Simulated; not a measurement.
# Moving the knobs of a GW run on Te2Mo (2H monolayer)

A base run on Te2Mo (2H monolayer), then changed inputs.

Main program and level: unnamed code; G0W0 on PBE, plane waves, PAW.

In doubt: GW ran without a cut-off Coulomb interaction for the vacuum (step 4), so the values of those runs are not to be relied on.

### Step 1. Set-up

The cell holds 3 atoms: 1 Mo and 2 Te. Its edges and angles: a = 3.555 Å, b = 3.555 Å, c = 30.400 Å, α = 90.0°, β = 90.0°, γ = 120.0°. Vacuum lies along c.

The structure was relaxed with PBE. The runs that relaxed it are not among those shown. Spin-orbit coupling is left out unless a step names it. The default PAW set here is soft_2. Its files were made with PBE. The Coulomb interaction is cut off across the vacuum.

### Step 2. The base run: 6×6×1 mesh, 405 empty bands, screening to 66 eV

G0W0 replaces the xc potential by the self-energy, built once from these orbitals. Only a window of levels is corrected, while the sums run over the empty bands that the input names.

File input.yaml:

```yaml
crystal:
  lattice:
    - [3.5550178363, 0.0, 0.0]
    - [-1.7775089182, 3.0787357571, 0.0]
    - [0.0, 0.0, 30.4]
  atoms:
    - { symbol: Mo, position: [0.3333333333, 0.6666666667, 0.5] }
    - { symbol: Te, position: [0.6666666667, 0.3333333333, 0.5594686411] }
    - { symbol: Te, position: [0.6666666667, 0.3333333333, 0.4405313589] }
  periodic: [true, true, false]
kpoints:
  mp_grid: { grid: [6, 6, 1] }
hamiltonian:
  xc: pbe
scf:
  occupations: { method: fixed }
gw:
  n_empty_bands: 405
  ecut_chi: 66.0
  qp_bands: [v2, c2]
  qp_kpoints: band_edges
  screening: { model: contour_deformation }
```

Launch:

```sh
> dft run input.yaml --threads 3 --pin off --max-ram 92160MiB --backend cuda --events-out ev --progress --plain --runs-dir out --devices 1 --max-vram 13GiB
```

Numbers of over 12 decimals in the logs are rounded to 6 here.

The log of the run:

```text
GPUs: using 1 of 1 available (devices: 1).
Engine: dft, x86_64-unknown-linux-gnu
Pseudopotentials: kind: paw
Pseudopotential: Mo, paw, valence charge 14, recommended cutoff 420 eV (normal), Mo.paw
Pseudopotential: Te, paw, valence charge 16, recommended cutoff 420 eV (normal), Te.paw
Functional definition: PBE
  parameter kappa = 0.804
  parameter beta = 0.066725
  exchange = pbe_x(kappa = kappa, mu = beta*pi^2/3)
  correlation = pbe_c(beta = beta)
device memory: the entry about to start is reckoned to put 2.9 GiB on a device that reports 45.0 GiB free (of which the cap on the GPU budget leaves the run 13.0 GiB)
GPU FFT provider: cuFFT
GPU libraries: cuBLAS 13.8.2, cuFFT 12.4.0, cuSOLVER 12.3.4
Crystal: 3 atoms, lattice volume = 332.727 Å³
Basis set: ecut = 420 eV, 6407 PW (Γ)
Bands: 28, of which v1, the nominal top of the filled ones, is band 23 counted from 1 (22 counted from 0)
Symmetry: 12 space group operations
Space group: P-6m2 (ITA 187), of the structure as read, at distance tolerance 6.9e-5 Å
k-points: 7 of 36 (time reversal used)
Non-local potential: Mo, projectors of the file, l = 0: 3, l = 1: 2, l = 2: 2, l = 3: 1
Non-local potential: Te, projectors of the file, l = 0: 2, l = 1: 2, l = 2: 2, l = 3: 2
PAW form: soft (Blöchl's): semilocal exchange-correlation on the pseudo side does not see the compensation charge
PAW one-centre angular grid: Mo, 590 points (default); XC on 64 Gauss nodes
PAW one-centre angular grid: Te, 590 points (default); XC on 64 Gauss nodes
Initial density: superposition of atomic densities (neutral atoms: chi_scale 0, normalization atom), corrected by the library's trained network
Initial wavefunctions: pseudopotential atomic-orbital guess
GPU buffer pool allocated for 124416 grid points (all kernels)
GPU transforms: local potential and band sums: pruned to the plane-wave sphere, on 24×24×216
Functional: x = pbe(κ = 0.804, μ = 0.219515), c = pbe(β = 0.066725)
SCF iter   1: F=—  HF=-18916.719940 eV  |F-HF|=—  |Δ(HF+E_count)|=         —  Δρ=2.28e-3  dr2=6.12e-3  ethr=1.77e-3  ⟨swp⟩=8.0  Hψ=981  notcnv=0  defer=20
preconditioner: auto → Resta (q_TF=auto, 1.962 Å⁻¹)  ε∞=2.4  [insulator: Δε(μ)=1.091 eV  Ē_g=7.183 eV  n_scr=18 (ndim 8)  ℏωp=8.6 eV  f_vac=0.747  ε∞_Penn≈2.4  vacuum switching on, ρ_ref=3.7e-3 e/Å³]
SCF iter   2: F=—  HF=-18916.725209 eV  |F-HF|=—  |Δ(HF+E_count)|=   5.27e-3  Δρ=1.20e-3  dr2=1.67e-3  ethr=1.33e-5  ⟨swp⟩=4.4  Hψ=476  notcnv=0  defer=21
SCF iter   3: F=—  HF=-18916.728135 eV  |F-HF|=—  |Δ(HF+E_count)|=   2.93e-3  Δρ=6.52e-4  dr2=4.06e-3  ethr=3.64e-6  ⟨swp⟩=3.4  Hψ=406  notcnv=0  defer=21  recentre
SCF iter   4: F=—  HF=-18916.727715 eV  |F-HF|=—  |Δ(HF+E_count)|=   4.20e-4  Δρ=1.47e-4  dr2=1.26e-4  ethr=3.64e-6  ⟨swp⟩=2.7  Hψ=280  notcnv=0  defer=21
[...]
G₀W₀ screening: q 1/7
[... further progress lines ...]
SCF converged after 7 iterations
Free energy (F): -18916.727733 eV
Harris-Foulkes:  -18916.727733 eV  (|F-HF|=1.88e-8)
Internal energy: -18916.727733 eV  (E = F + TS)
E sigma→0 (E₀):  -18916.727733 eV
Fermi energy:    -4.869109 eV
--- Per-component energies (eV) ---
  E_band       = -1360.397990
  E_kinetic    = 802.738802
  E_local      = -104137.972907  (includes V_loc(G=0)·N_el)
  E_nonlocal   = -476.424849
  E_hartree    = 51896.818229
  E_xc         = -431.955157
  E_vxc        = -437.158409  (∫ρ·V_xc dr)
  E_paw        = -12526.922042  (= ΣΔE_a)
  E_vpaw       = -905.183370  (= ΣTr[D̂ρ^β])
  E_aug_tail   = -0.000319  (compensation charges beyond the density's cutoff)
  E_ewald      = 45956.990510
  E_smearing   = -0.000000  (= −TS)
  E_closure    = 0.000000  (closes the sum)
  Σ components = -18916.727733   (vs F -18916.727733, Δ=0.00e0)
--- Band table (eV; the first three rows and the last of 7) ---
  k-point 0: bands = [... 19 lower, -6.5071, -5.7421, -5.7421, -5.3212, -1.8309 (-1.8309°), -1.8309 (-1.8309°), -1.5601, -1.5601, ... 1 higher]
  k-point 1: bands = [... 19 lower, -6.2124, -6.1753, -5.6904, -5.4126, -2.9223, -2.7125, -2.2286, -1.5709, ... 1 higher]
  k-point 2: bands = [... 19 lower, -6.8536, -6.3088, -5.8120, -5.5528, -3.3998, -3.1481, -2.2459, -1.2995, ... 1 higher]
  k-point 6: bands = [... 19 lower, -7.7810, -7.7768, -6.5927, -4.8691, -3.7931, -2.9903, -2.3718, -0.8678, ... 1 higher]
  ° read free of the cell's end (the report's vacuum.weakly_bound_levels)
--- G₀W₀: contour deformation, 7 samples at zero and on the imaginary axis and 2 off it, 36 q-points, 405 empty bands' worth ---
  eigenvalues of the whole cell's RPA ε∞ on this k-mesh (on a slab, of 1 + 4πα/V) = 1.1996, 5.4081, 5.4081; static W/v taken at q = 0 is 0.389837
  bands read: the sum over 428 bands ends inside a degenerate multiplet in 1 slot, whose members it reads at an even weight; the widest, k=0: bands 428 to 429 (counted from 1) at 1/2 each
  gw.qp_kpoints: band_edges: 7 of 7 stored k-points solved, in 1 pass; an edge of the gap read off the rows below is read off those points alone
    ik  band        ε_KS         Σx   Σc(E_QP)       V_xc       Z   E_QP_lin       E_QP  E_QP is
     0    22     -5.7421   -19.6344     1.0071   -18.7538  0.6940    -5.6162    -5.6156  root
     0    23     -5.3212   -17.8352     0.8142   -17.0469  0.6861    -5.2952    -5.2952  root
     0    24     -1.8309   -12.5566    -3.7578   -16.7842  0.6878    -1.3438    -1.3610  root
     0    25     -1.8309   -12.5566    -3.7578   -16.7842  0.6878    -1.3438    -1.3610  root
     1    22     -5.6904   -16.0743     1.3841   -14.3975  0.7166    -5.9872    -5.9831  root
     1    23     -5.4126   -18.2552     0.8681   -17.4383  0.6836    -5.3614    -5.3613  root
     1    24     -2.9223   -12.4321    -3.6715   -16.5667  0.6933    -2.4445    -2.4592  root
     1    25     -2.7125   -13.1616    -3.6861   -17.4285  0.7074    -2.1113    -2.1317  root
[...]
6    22     -6.5927   -18.2794     1.9790   -16.1420  0.6768    -6.7525    -6.7511  root
     6    23     -4.8691   -18.2844     0.3017   -18.1072  0.6847    -4.7451    -4.7446  root
     6    24     -3.7931   -15.2967    -3.6464   -19.5772  0.6796    -3.1366    -3.1591  root
     6    25     -2.9903   -12.8796    -3.7392   -17.1910  0.7030    -2.3991    -2.4182  root
```

It took 29 s on 1 × NVIDIA H100 80GB HBM3 (shared by 6 runs) with 3 threads of AMD EPYC 7R13 (Zen 3), shared host; peak memory 1.7 GiB; 39 s of CPU time.

The column dr2 measures how far the density is from self-consistency, as an energy; F and HF (Harris–Foulkes) agree once it is small.

Numbers from this step:

- bands summed: 428
- plane waves in the screening matrix: 419
- q-points in the mesh: 36
- G0W0 gap on the mesh: 1.585 eV
- k of the valence top: 0.3333, 0.3333, 0
- k of the conduction bottom: 0.3333, 0.3333, 0
- starting gap on the mesh: 1.076 eV
- Z at the valence top: 0.6847
- Z at the conduction bottom: 0.6796
- least direct G0W0 gap on the computed points: 1.585 eV

The gap on the mesh goes from 1.08 eV to 1.59 eV, a correction of +0.51 eV. Between the two edge states, bare exchange in place of the xc potential would open the gap by 4.46 eV, and correlation takes back 3.95 eV.

### Step 3. Variant: taller cell

The cell differs from the one that the last finished run ended in (c 30.400 → 42.400 Å).

File input.yaml:

```yaml
crystal:
  lattice:
    - [3.5550178363, 0.0, 0.0]
    - [-1.7775089182, 3.0787357571, 0.0]
    - [0.0, 0.0, 42.4]
  atoms:
    - { symbol: Mo, position: [0.3333333333, 0.6666666667, 0.5] }
    - { symbol: Te, position: [0.6666666667, 0.3333333333, 0.5426378936] }
    - { symbol: Te, position: [0.6666666667, 0.3333333333, 0.4573621064] }
  periodic: [true, true, false]
kpoints:
  mp_grid: { grid: [6, 6, 1] }
hamiltonian:
  xc: pbe
scf:
  occupations: { method: fixed }
gw:
  n_empty_bands: 565
  ecut_chi: 66.0
  qp_bands: [v2, c2]
  qp_kpoints: band_edges
  screening: { model: contour_deformation }
```

The log of the run:

```text
GPUs: using 1 of 1 available (devices: 1).
[...]
GPU FFT provider: cuFFT
GPU libraries: cuBLAS 13.8.2, cuFFT 12.4.0, cuSOLVER 12.3.4
Crystal: 3 atoms, lattice volume = 464.066 Å³
Basis set: ecut = 420 eV, 8955 PW (Γ)
Bands: 28, of which v1, the nominal top of the filled ones, is band 23 counted from 1 (22 counted from 0)
[... 1 set-up line as in the run before ...]
[...]
k-points: 7 of 36 (time reversal used)
[...]
GPU buffer pool allocated for 165888 grid points (all kernels)
[...]
SCF iter   1: F=—  HF=-18916.720129 eV  |F-HF|=—  |Δ(HF+E_count)|=         —  Δρ=1.93e-3  dr2=6.14e-3  ethr=1.77e-3  ⟨swp⟩=7.9  Hψ=985  notcnv=0  defer=21
[...]
SCF iter   7: F=-18916.727753 eV  HF=-18916.727753 eV  |F-HF|=7.21e-8  |Δ(HF+E_count)|=   1.01e-6  Δρ=1.97e-6  dr2=1.82e-8  ethr=2.17e-10  ⟨swp⟩=21.0  Hψ=1158  notcnv=0
SCF 1 converged in 7 iterations: F = -18916.727753 eV  dr2 = 1.82e-8
[...]
NSCF: frozen V_eff on 7 k-points
[...]
G₀W₀ screening: q 1/7
[... further progress lines ...]
SCF converged after 7 iterations
Free energy (F): -18916.727753 eV
[...]
Internal energy: -18916.727753 eV  (E = F + TS)
E sigma→0 (E₀):  -18916.727753 eV
Fermi energy:    -4.868994 eV
[...]
--- Band table (eV; the first three rows and the last of 7) ---
  k-point 0: bands = [... 19 lower, -6.5070, -5.7420, -5.7420, -5.3211, -1.8308 (-1.8308°), -1.8308 (-1.8308°), -1.5600, -1.5600, ... 1 higher]
  k-point 1: bands = [... 19 lower, -6.2123, -6.1752, -5.6904, -5.4125, -2.9222, -2.7125, -2.2285, -1.5708, ... 1 higher]
  k-point 2: bands = [... 19 lower, -6.8535, -6.3088, -5.8119, -5.5527, -3.3997, -3.1480, -2.2458, -1.2995, ... 1 higher]
  k-point 6: bands = [... 19 lower, -7.7809, -7.7767, -6.5927, -4.8690, -3.7930, -2.9902, -2.3717, -0.8678, ... 1 higher]
  ° read free of the cell's end (the report's vacuum.weakly_bound_levels)
[...]
0    22     -5.7420   -19.6344     1.0045   -18.7538  0.6939    -5.6187    -5.6181  root
     0    23     -5.3211   -17.8351     0.8121   -17.0469  0.6861    -5.2972    -5.2972  root
     0    24     -1.8308   -12.5566    -3.7603   -16.7842  0.6878    -1.3465    -1.3635  root
     0    25     -1.8308   -12.5566    -3.7603   -16.7842  0.6878    -1.3465    -1.3635  root
     1    22     -5.6904   -16.0743     1.3817   -14.3975  0.7166    -5.9896    -5.9854  root
     1    23     -5.4125   -18.2552     0.8659   -17.4383  0.6836    -5.3635    -5.3634  root
     1    24     -2.9222   -12.4320    -3.6739   -16.5666  0.6933    -2.4470    -2.4615  root
     1    25     -2.7125   -13.1615    -3.6885   -17.4284  0.7074    -2.1138    -2.1340  root
[...]
6    22     -6.5927   -18.2793     1.9767   -16.1419  0.6768    -6.7548    -6.7533  root
     6    23     -4.8690   -18.2843     0.2987   -18.1072  0.6847    -4.7479    -4.7474  root
     6    24     -3.7930   -15.2967    -3.6487   -19.5772  0.6796    -3.1390    -3.1612  root
     6    25     -2.9902   -12.8796    -3.7414   -17.1909  0.7029    -2.4014    -2.4203  root
```

Elapsed: 60 s, on 1 × NVIDIA H100 80GB HBM3 (shared by 6 runs) with 3 threads; peak memory 2.3 GiB; 90 s of CPU time.

The G0W0 gap on the mesh is 1.586 eV.

Against the base:

| setting | base | variant |
| --- | --- | --- |
| empty bands | 405 | 565 |
| cell height (Å) | 30.4 | 42.4 |

| quantity | variant | base |
| --- | --- | --- |
| starting gap on the mesh | 1.076 | 1.076 |
| G0W0 gap on the mesh | 1.586 | 1.585 |
| least direct G0W0 gap on the computed points | 1.586 | 1.585 |
| Z at the valence top | 0.685 | 0.685 |
| Z at the conduction bottom | 0.680 | 0.680 |

### Step 4. Variant: repeated sheets, Coulomb interaction not cut

The cell differs from the one that the last finished run ended in (c 42.400 → 19.600 Å).

File input.yaml:

```yaml
crystal:
  lattice:
    - [3.5550178363, 0.0, 0.0]
    - [-1.7775089182, 3.0787357571, 0.0]
    - [0.0, 0.0, 19.6]
  atoms:
    - { symbol: Mo, position: [0.3333333333, 0.6666666667, 0.5] }
    - { symbol: Te, position: [0.6666666667, 0.3333333333, 0.592237076] }
    - { symbol: Te, position: [0.6666666667, 0.3333333333, 0.407762924] }
  periodic: [true, true, true]
kpoints:
  mp_grid: { grid: [6, 6, 1] }
hamiltonian:
  xc: pbe
scf:
  occupations: { method: fixed }
gw:
  n_empty_bands: 261
  ecut_chi: 66.0
  qp_bands: [v2, c2]
  qp_kpoints: band_edges
  screening: { model: contour_deformation }
```

The log of the run:

```text
GPUs: using 1 of 1 available (devices: 1).
[...]
GPU FFT provider: cuFFT
GPU libraries: cuBLAS 13.8.2, cuFFT 12.4.0, cuSOLVER 12.3.4
Crystal: 3 atoms, lattice volume = 214.521 Å³
Basis set: ecut = 420 eV, 4151 PW (Γ)
Bands: 28, of which v1, the nominal top of the filled ones, is band 23 counted from 1 (22 counted from 0)
[... 1 set-up line as in the run before ...]
[...]
k-points: 7 of 36 (time reversal used)
[...]
GPU buffer pool allocated for 77760 grid points (all kernels)
[...]
SCF iter   1: F=—  HF=-18916.720425 eV  |F-HF|=—  |Δ(HF+E_count)|=         —  Δρ=2.85e-3  dr2=6.19e-3  ethr=1.77e-3  ⟨swp⟩=5.9  Hψ=746  notcnv=0  defer=21
[...]
SCF iter   7: F=-18916.727778 eV  HF=-18916.727778 eV  |F-HF|=3.12e-9  |Δ(HF+E_count)|=   3.97e-7  Δρ=4.09e-6  dr2=5.45e-8  ethr=2.17e-10  ⟨swp⟩=11.1  Hψ=864  notcnv=0
SCF 1 converged in 7 iterations: F = -18916.727778 eV  dr2 = 5.45e-8
[...]
G₀W₀ screening: q 1/7
[... further progress lines ...]
SCF converged after 7 iterations
Free energy (F): -18916.727778 eV
[...]
Internal energy: -18916.727778 eV  (E = F + TS)
E sigma→0 (E₀):  -18916.727778 eV
Fermi energy:    1.135705 eV
[...]
--- Band table (eV; the first three rows and the last of 7) ---
  k-point 0: bands = [... 19 lower, -0.5023, 0.2627, 0.2627, 0.6836, 4.1738, 4.1738, 4.4447, 4.4447, ... 1 higher]
  k-point 1: bands = [... 19 lower, -0.2077, -0.1705, 0.3143, 0.5922, 3.0825, 3.2922, 3.7762, 4.4338, ... 1 higher]
  k-point 2: bands = [... 19 lower, -0.8488, -0.3041, 0.1928, 0.4520, 2.6050, 2.8567, 3.7589, 4.7052, ... 1 higher]
  k-point 6: bands = [... 19 lower, -1.7762, -1.7721, -0.5880, 1.1357, 2.2117, 3.0145, 3.6330, 5.1369, ... 1 higher]
[...]
0    22      0.2627   -19.6541     1.0956   -18.7537  0.6982     0.4566     0.4579  root
     0    23      0.6836   -17.8591     0.9004   -17.0468  0.6901     0.7714     0.7717  root
     0    24      4.1738   -12.5438    -3.7718   -16.7842  0.6919     4.6580     4.6425  root
     0    25      4.1738   -12.5438    -3.7718   -16.7842  0.6919     4.6580     4.6425  root
     1    22      0.3143   -16.1054     1.4712   -14.3975  0.7210     0.0752     0.0776  root
     1    23      0.5922   -18.2723     0.9511   -17.4383  0.6877     0.7087     0.7093  root
     1    24      3.0825   -12.4056    -3.6974   -16.5663  0.6974     3.5593     3.5457  root
     1    25      3.2922   -13.1474    -3.7019   -17.4287  0.7117     3.8899     3.8716  root
[...]
6    22     -0.5880   -18.3130     2.0667   -16.1420  0.6803    -0.6928    -0.6922  root
     6    23      1.1357   -18.2980     0.3841   -18.1072  0.6888     1.3279     1.3290  root
     6    24      2.2117   -15.2950    -3.6524   -19.5772  0.6837     2.8610     2.8414  root
     6    25      3.0145   -12.8513    -3.7653   -17.1910  0.7072     3.6060     3.5888  root
```

Run time: 16 s. Hardware: 1 × NVIDIA H100 80GB HBM3 (shared by 6 runs) with 3 threads; peak memory 1.3 GiB.

Against the base:

| setting | base | variant |
| --- | --- | --- |
| empty bands | 405 | 261 |
| cell height (Å) | 30.4 | 19.6 |
| Coulomb cut-off | across the vacuum | none |

| quantity | variant | base |
| --- | --- | --- |
| starting gap on the mesh | 1.076 | 1.076 |
| G0W0 gap on the mesh | 1.512 | 1.585 |
| least direct G0W0 gap on the computed points | 1.512 | 1.585 |
| Z at the valence top | 0.689 | 0.685 |
| Z at the conduction bottom | 0.684 | 0.680 |

### Step 5. What came out

- base: 1.59 eV, 29 s
- taller cell: 1.59 eV, 60 s
- repeated sheets, Coulomb interaction not cut: 1.51 eV, 16 s

Taller cell: the gap moves by +0.001 eV and the time by a factor of 2.0. The variant differs from the base in empty bands and cell height together, so the change can't be laid to one of them. Repeated sheets, Coulomb interaction not cut: the gap moves by −0.07 eV; such settings are too crude to quote. The variant differs from the base in empty bands, cell height and Coulomb cut-off together, so the change can't be laid to one of them. All runs here use a coarse mesh and modest cutoffs; they test settings and are not final values. The mesh in the plane is coarse for a sheet; gap and any exciton binding can still move on denser ones. The many-body steps are scalar-relativistic: spin-orbit coupling is not in them.

[Paths, hosts, dates, memory and timing lines, banners, echoed tables and standing remarks are left out of the program output.]

[Logs are printed without paths, hosts, clocks, repeated set-up lines and the standing remarks that a program may print on its own settings, such as how far it seeks lower states.]

[Runs of the session that timed out or met a known fault of the program may be left out.]

[Cells called generated may have been cut or substituted from an entry of the Crystallography Open Database or the Materials Project.]

[Hosts, paths, dates, database ids (printed as entryN), source tags and the programs' standing remarks are cut or masked in the printed files.]
